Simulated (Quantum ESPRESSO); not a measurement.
# Si7Ge (alloy, x = 0.125, one random ordering in a cell of 16 atoms, cell built by hand): band edges, effective masses and transport, part 3 of 8

How do electrons and holes move in Si7Ge (alloy, x = 0.125, one random ordering in a cell of 16 atoms, cell built by hand)? Find the band edges, their curvature and the transport coefficients against doping.

Quantum ESPRESSO 7.5; DFT PBEsol, scalar-relativistic, plane waves, GBRV ultrasoft pseudopotentials.

So far, gap on the ground-state mesh (eV): step 2 (a first look on a coarse mesh) 0.485; step 3 (relaxation) 0.405. The relaxed cell has a = 7.718, c = 18.904 Å (conventional setting).

The structure was built from a prototype and need not be the compound's stable phase.

### 4. Ground state

The self-consistent density of the unstrained cell, on which its band runs build.

File scf.in:

```
 &control
    calculation='scf',
    prefix='x',
    outdir='./tmp',
    pseudo_dir='./pseudo',
    tprnfor=.true.,
    tstress=.true.,
 /
 &system
    ibrav=0,
    nat=16,
    ntyp=2,
    ecutwfc=45.0,
    ecutrho=270.0,
    occupations='fixed',
    nbnd=44,
 /
 &electrons
    conv_thr=1.0d-12,
    mixing_beta=0.7,
    electron_maxstep=100,
 /
ATOMIC_SPECIES
 Si     28.0850  Si.upf
 Ge     72.6300  Ge.upf
CELL_PARAMETERS angstrom
     3.858926212    2.227952254    6.301354678
    -3.858926212    2.227952254    6.301354678
     0.000000000   -4.455904008    6.301354855
ATOMIC_POSITIONS crystal
 Si     0.686162923   0.686162923   0.191538484
 Si     0.686145910   0.686145910   0.686145910
 Si     0.191538484   0.686162923   0.686162923
 Si     0.187553393   0.687329960   0.187553393
 Si     0.686162923   0.191538484   0.686162923
 Si     0.687329960   0.187553393   0.187553393
 Ge     0.187548514   0.187548514   0.187548514
 Si     0.187553393   0.187553393   0.687329960
 Ge     0.812451486   0.812451486   0.812451486
 Si     0.812446607   0.812446607   0.312670040
 Si     0.313837077   0.808461516   0.313837077
 Si     0.312670040   0.812446607   0.812446607
 Si     0.808461516   0.313837077   0.313837077
 Si     0.812446607   0.312670040   0.812446607
 Si     0.313837077   0.313837077   0.808461516
 Si     0.313854090   0.313854090   0.313854090
K_POINTS automatic
 6 6 6 0 0 0
```

The run is started by

```sh
$ OMP_NUM_THREADS=1 mpirun -n 4 pw.x -nk 4 -in scf.in > scf.out
```

What it wrote:

```text
[banner, memory and clock lines left out]
Program PWSCF v.7.5

     Message from routine setup:
     using ibrav=0 with symmetry is DISCOURAGED, use correct ibrav instead

     G-vector sticks info

     bravais-lattice index     =            0
     lattice parameter (alat)  =      14.5842  a.u.
     unit-cell volume          =    2193.5832 (a.u.)^3
     number of atoms/cell      =           16
     number of atomic types    =            2
     number of electrons       =        84.00
     number of Kohn-Sham states=           44
     kinetic-energy cutoff     =      45.0000  Ry
     charge density cutoff     =     270.0000  Ry
     scf convergence threshold =      1.0E-12
     mixing beta               =       0.7000
     number of iterations used =            8  plain     mixing
     Exchange-correlation= SLA  PW   PSX  PSC
                           (   1   4  10   8   0   0   0)

     celldm(1)=  14.584249  celldm(2)=   0.000000  celldm(3)=   0.000000
     celldm(4)=   0.000000  celldm(5)=   0.000000  celldm(6)=   0.000000

     crystal axes: (cart. coord. in units of alat)
               a(1) = (   0.500013   0.288683   0.816486 )
               a(2) = (  -0.500013   0.288683   0.816486 )
               a(3) = (   0.000000  -0.577365   0.816486 )

     reciprocal axes: (cart. coord. in units 2 pi/alat)
               b(1) = (  0.999974  0.577335  0.408254 )
               b(2) = ( -0.999974  0.577335  0.408254 )
               b(3) = (  0.000000 -1.154671  0.408254 )

     PseudoPot. # 1 for Si read from file:
     ./pseudo/Si.upf
     Pseudo is Ultrasoft + core correction, Zval =  4.0
     Using radial grid of  899 points,  6 beta functions with:
                l(1) =   0
                l(2) =   0
                l(3) =   1
                l(4) =   1
                l(5) =   2
                l(6) =   2
     Q(r) pseudized with  8 coefficients,  rinner =    0.900   0.900   0.900
                                                       0.900   0.900

     PseudoPot. # 2 for Ge read from file:
     ./pseudo/Ge.upf
     Pseudo is Ultrasoft + core correction, Zval = 14.0
     Using radial grid of  873 points,  6 beta functions with:
                l(1) =   0
                l(2) =   0
                l(3) =   1
                l(4) =   1
                l(5) =   2
                l(6) =   2
     Q(r) pseudized with  8 coefficients,  rinner =    1.400   1.400   1.400
                                                       1.400   1.400

     atomic species   valence    mass     pseudopotential
     Si                4.00    28.08500     Si( 1.00)
     Ge               14.00    72.63000     Ge( 1.00)

     12 Sym. Ops., with inversion, found

   Cartesian axes

     site n.     atom                  positions (alat units)
         1        Si     tau(   1) = (  -0.0000000   0.2855790   1.2768733  )
         2        Si     tau(   2) = (  -0.0000000   0.0000000   1.6806856  )
         3        Si     tau(   3) = (  -0.2473186  -0.1427894   1.2768733  )
         4        Si     tau(   4) = (  -0.2498948   0.1442768   0.8674647  )
         5        Si     tau(   5) = (   0.2473186  -0.1427894   1.2768733  )
         6        Si     tau(   6) = (   0.2498948   0.1442768   0.8674647  )
         7        Ge     tau(   7) = (  -0.0000000   0.0000000   0.4593922  )
         8        Si     tau(   8) = (   0.0000000  -0.2885536   0.8674647  )
         9        Ge     tau(   9) = (  -0.0000000   0.0000001   1.9900657  )
        10        Si     tau(  10) = (  -0.0000000   0.2885537   1.5819932  )
        11        Si     tau(  11) = (  -0.2473186   0.1427895   1.1725846  )
        12        Si     tau(  12) = (  -0.2498948  -0.1442768   1.5819932  )
        13        Si     tau(  13) = (   0.2473186   0.1427895   1.1725846  )
        14        Si     tau(  14) = (   0.2498948  -0.1442768   1.5819932  )
        15        Si     tau(  15) = (  -0.0000000  -0.2855789   1.1725847  )
        16        Si     tau(  16) = (  -0.0000000   0.0000000   0.7687724  )

     number of k points=    32
                       cart. coord. in units 2pi/alat
        k(    1) = (   0.0000000   0.0000000   0.0000000), wk =   0.0092593
        k(    2) = (   0.0000000  -0.1924451   0.0680423), wk =   0.0555556
        k(    3) = (   0.0000000  -0.3848902   0.1360845), wk =   0.0555556
        k(    4) = (   0.0000000   0.5773353  -0.2041268), wk =   0.0277778
        k(    5) = (  -0.1666623  -0.0962225   0.1360845), wk =   0.0555556
        k(    6) = (  -0.1666623  -0.2886676   0.2041268), wk =   0.1111111
        k(    7) = (  -0.1666623   0.6735578  -0.1360845), wk =   0.1111111
        k(    8) = (  -0.1666623   0.4811127  -0.0680423), wk =   0.1111111
        k(    9) = (  -0.1666623   0.2886676  -0.0000000), wk =   0.0555556
        k(   10) = (  -0.3333247  -0.1924451   0.2721691), wk =   0.0555556
        k(   11) = (  -0.3333247   0.7697804  -0.0680423), wk =   0.1111111
        k(   12) = (  -0.3333247   0.5773353  -0.0000000), wk =   0.0555556
        k(   13) = (   0.4999870   0.2886676  -0.4082536), wk =   0.0277778
        k(   14) = (   0.0000000   0.0000000   0.2041268), wk =   0.0185185
        k(   15) = (   0.0000000  -0.1924451   0.2721691), wk =   0.0555556
        k(   16) = (   0.0000000   0.7697804  -0.0680423), wk =   0.0555556
[...]
k(   25) = (   0.6666494  -0.0000000  -0.2041268), wk =   0.0555556
        k(   26) = (   0.4999870   0.2886676  -0.2041268), wk =   0.0555556
        k(   27) = (   0.0000000   0.0000000   0.4082536), wk =   0.0185185
        k(   28) = (   0.0000000   0.9622255   0.0680422), wk =   0.0555556
        k(   29) = (   0.0000000   0.7697804   0.1360845), wk =   0.0555556
        k(   30) = (   0.8333117   0.4811127  -0.2721691), wk =   0.0555556
        k(   31) = (   0.8333117   0.2886676  -0.2041268), wk =   0.0555556
        k(   32) = (   0.0000000  -0.0000000  -0.6123804), wk =   0.0092593

     Dense  grid:   164193 G-vectors     FFT dimensions: (  80,  80,  80)

     Smooth grid:    89385 G-vectors     FFT dimensions: (  64,  64,  64)

     Initial potential from superposition of free atoms

     starting charge      83.9893, renormalised to      84.0000
     Starting wfcs are   74 randomized atomic wfcs

     per-process dynamical memory:   200.3 Mb

     Self-consistent Calculation

     iteration #  1     ecut=    45.00 Ry     beta= 0.70
     Davidson diagonalization with overlap
     ethr =  1.00E-02,  avg # of iterations =  2.2

     Threshold (ethr) on eigenvalues was too large:
     Diagonalizing with lowered threshold

     Davidson diagonalization with overlap
[...]
total energy              =    -560.21553557 Ry
     estimated scf accuracy    <          1.1E-12 Ry

     iteration # 15     ecut=    45.00 Ry     beta= 0.70
     Davidson diagonalization with overlap
     ethr =  1.00E-13,  avg # of iterations =  1.0

     End of self-consistent calculation

          k = 0.0000 0.0000 0.0000 ( 11191 PWs)   bands (ev):

   -17.6985 -17.6983 -17.6983 -17.6979 -17.6977 -17.6977 -17.6722 -17.6722
   -17.6718 -17.6718  -5.6510  -3.5850  -3.3364  -3.2113  -3.2113  -1.7298
    -1.6736  -1.4101  -1.4101  -1.4087  -1.4087  -0.7137  -0.5988  -0.5452
    -0.5452   3.5330   3.5441   3.5441   3.5673   3.5673   3.5808   5.1443
     5.1443   5.1782   5.2249   5.2249   5.2871   5.2871   5.3557   6.4606
     6.4629   6.4629   6.8675   6.8863

          k = 0.0000-0.1924 0.0680 ( 11200 PWs)   bands (ev):

   -17.6985 -17.6983 -17.6982 -17.6979 -17.6978 -17.6977 -17.6722 -17.6722
   -17.6718 -17.6718  -5.5610  -3.7469  -3.3531  -3.2919  -3.1745  -2.1998
    -2.1058  -2.0043  -0.9568  -0.8526  -0.7449  -0.5429  -0.4861  -0.4406
    -0.0911   3.2253   3.2301   3.2342   3.6202   3.6328   3.6465   4.5870
     4.6157   4.6475   5.0185   5.0445   5.0483   5.2964   5.3204   5.5535
     6.3162   6.3198   7.0352   7.1009

          k = 0.0000-0.3849 0.1361 ( 11189 PWs)   bands (ev):

   -17.6984 -17.6983 -17.6982 -17.6980 -17.6978 -17.6977 -17.6722 -17.6721
   -17.6719 -17.6718  -5.2943  -4.2993  -3.3075  -3.1833  -3.0542  -2.6433
    -2.5662  -2.4813  -0.4816  -0.3631  -0.2004  -0.1794  -0.1590  -0.1370
     1.0242   2.7667   2.7686   2.7695   3.6012   3.6086   3.6185   3.8427
     3.8572   3.8738   3.9999   4.6244   4.6457   4.6629   5.4401   5.4450
     6.0026   6.0049   7.3423   7.4108

          k = 0.0000 0.5773-0.2041 ( 11228 PWs)   bands (ev):

   -17.6983 -17.6983 -17.6981 -17.6981 -17.6979 -17.6977 -17.6722 -17.6721
[...]
5.6870   5.6870   7.7451   7.7514

          k =-0.1667-0.0962 0.1361 ( 11186 PWs)   bands (ev):

[...]
6.0261   6.0299   6.9050   7.4531

          k =-0.1667-0.2887 0.2041 ( 11194 PWs)   bands (ev):

[...]
5.6550   5.8349   7.2342   7.8499

          k =-0.1667 0.6736-0.1361 ( 11182 PWs)   bands (ev):

[...]
5.4970   5.7640   7.7769   8.0233

          k =-0.1667 0.4811-0.0680 ( 11195 PWs)   bands (ev):

[...]
5.1358   6.1012   7.5857   8.0715

          k =-0.1667 0.2887-0.0000 ( 11201 PWs)   bands (ev):

[...]
5.5815   6.3436   7.2678   7.5643

          k =-0.3333-0.1924 0.2722 ( 11206 PWs)   bands (ev):

[...]
5.2520   5.2800   7.0722   8.0579

          k =-0.3333 0.7698-0.0680 ( 11164 PWs)   bands (ev):

[...]
4.9133   5.5156   7.5622   8.0979

          k =-0.3333 0.5773-0.0000 ( 11190 PWs)   bands (ev):

[...]
4.7481   5.8847   7.9171   8.2411

          k = 0.5000 0.2887-0.4083 ( 11094 PWs)   bands (ev):

[...]
5.1275   5.1688   7.4226   7.5431

          k = 0.0000 0.0000 0.2041 ( 11200 PWs)   bands (ev):

[...]
6.3182   6.3182   6.9730   7.2024

          k = 0.0000-0.1924 0.2722 ( 11201 PWs)   bands (ev):

[...]
5.5809   6.3449   7.2638   7.5292

          k = 0.0000 0.7698-0.0680 ( 11195 PWs)   bands (ev):

[...]
5.1378   6.1022   7.5866   8.0175

          k = 0.0000 0.5773-0.0000 ( 11182 PWs)   bands (ev):

[...]
k = 0.0000 0.3849 0.0680 ( 11194 PWs)   bands (ev):

[...]
k =-0.1667-0.0962 0.3402 ( 11194 PWs)   bands (ev):

[...]
k =-0.1667 0.8660-0.0000 ( 11179 PWs)   bands (ev):

[...]
k =-0.1667 0.6736 0.0680 ( 11156 PWs)   bands (ev):

[...]
k =-0.1667 0.4811 0.1361 ( 11179 PWs)   bands (ev):

[...]
k = 0.6666 0.3849-0.3402 ( 11164 PWs)   bands (ev):

[...]
k = 0.6666 0.1924-0.2722 ( 11152 PWs)   bands (ev):

[...]
k = 0.6666-0.0000-0.2041 ( 11156 PWs)   bands (ev):

[...]
5.4547   5.4551   8.4089   8.4404

          k = 0.5000 0.2887-0.2041 ( 11164 PWs)   bands (ev):

[...]
4.9225   5.5134   7.5659   8.0789

          k = 0.0000 0.0000 0.4083 ( 11189 PWs)   bands (ev):

[...]
6.0085   6.0085   7.2795   7.4809

          k = 0.0000 0.9622 0.0680 ( 11195 PWs)   bands (ev):

[...]
5.1619   6.1031   7.5728   8.0306

          k = 0.0000 0.7698 0.1361 ( 11190 PWs)   bands (ev):

[...]
4.6952   5.8855   7.9044   8.3001

          k = 0.8333 0.4811-0.2722 ( 11182 PWs)   bands (ev):

[...]
5.4977   5.7715   7.7570   8.0074

          k = 0.8333 0.2887-0.2041 ( 11156 PWs)   bands (ev):

[...]
-2.4044  -2.2799  -0.6568  -0.3773  -0.0719  -0.0619   1.3330   1.3943
     2.1418   2.1549   2.3427   2.4090   2.4771   2.5136   3.5249   3.5366
     3.7584   3.7989   3.9740   4.0131   4.2059   4.2774   4.5030   4.5223
     5.3965   5.5081   8.4044   8.4102

          k = 0.0000-0.0000-0.6124 ( 11228 PWs)   bands (ev):

   -17.6985 -17.6983 -17.6983 -17.6979 -17.6977 -17.6977 -17.6722 -17.6722
   -17.6718 -17.6718  -4.9575  -4.7476  -3.3302  -2.9701  -2.8311  -2.8311
    -2.8272  -2.8272  -0.3664  -0.0956   0.0072   0.0072   0.0655   0.0655
     2.3749   2.4636   2.8436   2.8436   2.8470   2.8633   2.8633   2.9126
     4.1647   4.1647   4.1748   4.1772   4.3048   4.3048   5.6035   5.6035
     5.7573   5.7573   7.7066   7.7715

     highest occupied, lowest unoccupied level (ev):     6.4629    6.8675

!    total energy              =    -560.21553557 Ry
     estimated scf accuracy    <          1.3E-13 Ry

     The total energy is the sum of the following terms:
     one-electron contribution =    -328.99343507 Ry
     hartree contribution      =     214.83175109 Ry
     xc contribution           =    -174.96755155 Ry
     ewald contribution        =    -271.08630004 Ry

     convergence has been achieved in  15 iterations

     Forces acting on atoms (cartesian axes, Ry/au):

     atom    1 type  1   force =     0.00000000    0.00000030   -0.00000120
     atom    2 type  1   force =    -0.00000000    0.00000000    0.00001191
     atom    3 type  1   force =    -0.00000026   -0.00000015   -0.00000120
     atom    4 type  1   force =     0.00000233   -0.00000134   -0.00000998
     atom    5 type  1   force =     0.00000026   -0.00000015   -0.00000120
     atom    6 type  1   force =    -0.00000233   -0.00000134   -0.00000998
     atom    7 type  2   force =     0.00000000    0.00000000    0.00000576
     atom    8 type  1   force =     0.00000000    0.00000269   -0.00000998
     atom    9 type  2   force =    -0.00000000   -0.00000000   -0.00000576
     atom   10 type  1   force =     0.00000000   -0.00000269    0.00000998
     atom   11 type  1   force =    -0.00000026    0.00000015    0.00000120
     atom   12 type  1   force =     0.00000233    0.00000134    0.00000998
     atom   13 type  1   force =     0.00000026    0.00000015    0.00000120
     atom   14 type  1   force =    -0.00000233    0.00000134    0.00000998
     atom   15 type  1   force =    -0.00000000   -0.00000030    0.00000120
     atom   16 type  1   force =    -0.00000000   -0.00000000   -0.00001191

     Total force =     0.000032     Total SCF correction =     0.000001

     Computing stress (Cartesian axis) and pressure

          total   stress  (Ry/bohr**3)                   (kbar)     P=       -0.01
  -0.00000007   0.00000000  -0.00000000           -0.01        0.00       -0.00
   0.00000000  -0.00000007  -0.00000000            0.00       -0.01       -0.00
   0.00000000  -0.00000000  -0.00000011            0.00       -0.00       -0.02

     XML data file, charge density, pseudopotentials, collected wavefunctions
```

The job ended after 2.9 min (4 MPI ranks of Arm Neoverse V2, shared host; peak memory 0.37 GiB; 11 min of CPU time).

At this level the gap is 0.40 eV on the k-mesh of the self-consistent run, which can miss the band edges.

(Continued in part 4 of 8.)

[Launcher and loader lines and one remark on files are left out of these logs.]

[Logs are printed without paths, hosts, clocks, repeated set-up lines and the standing remarks that a program may print on its own settings, such as how far it seeks lower states.]

[Hosts, paths, dates, database ids (printed as entryN), source tags and the programs' standing remarks are cut or masked in the printed files.]
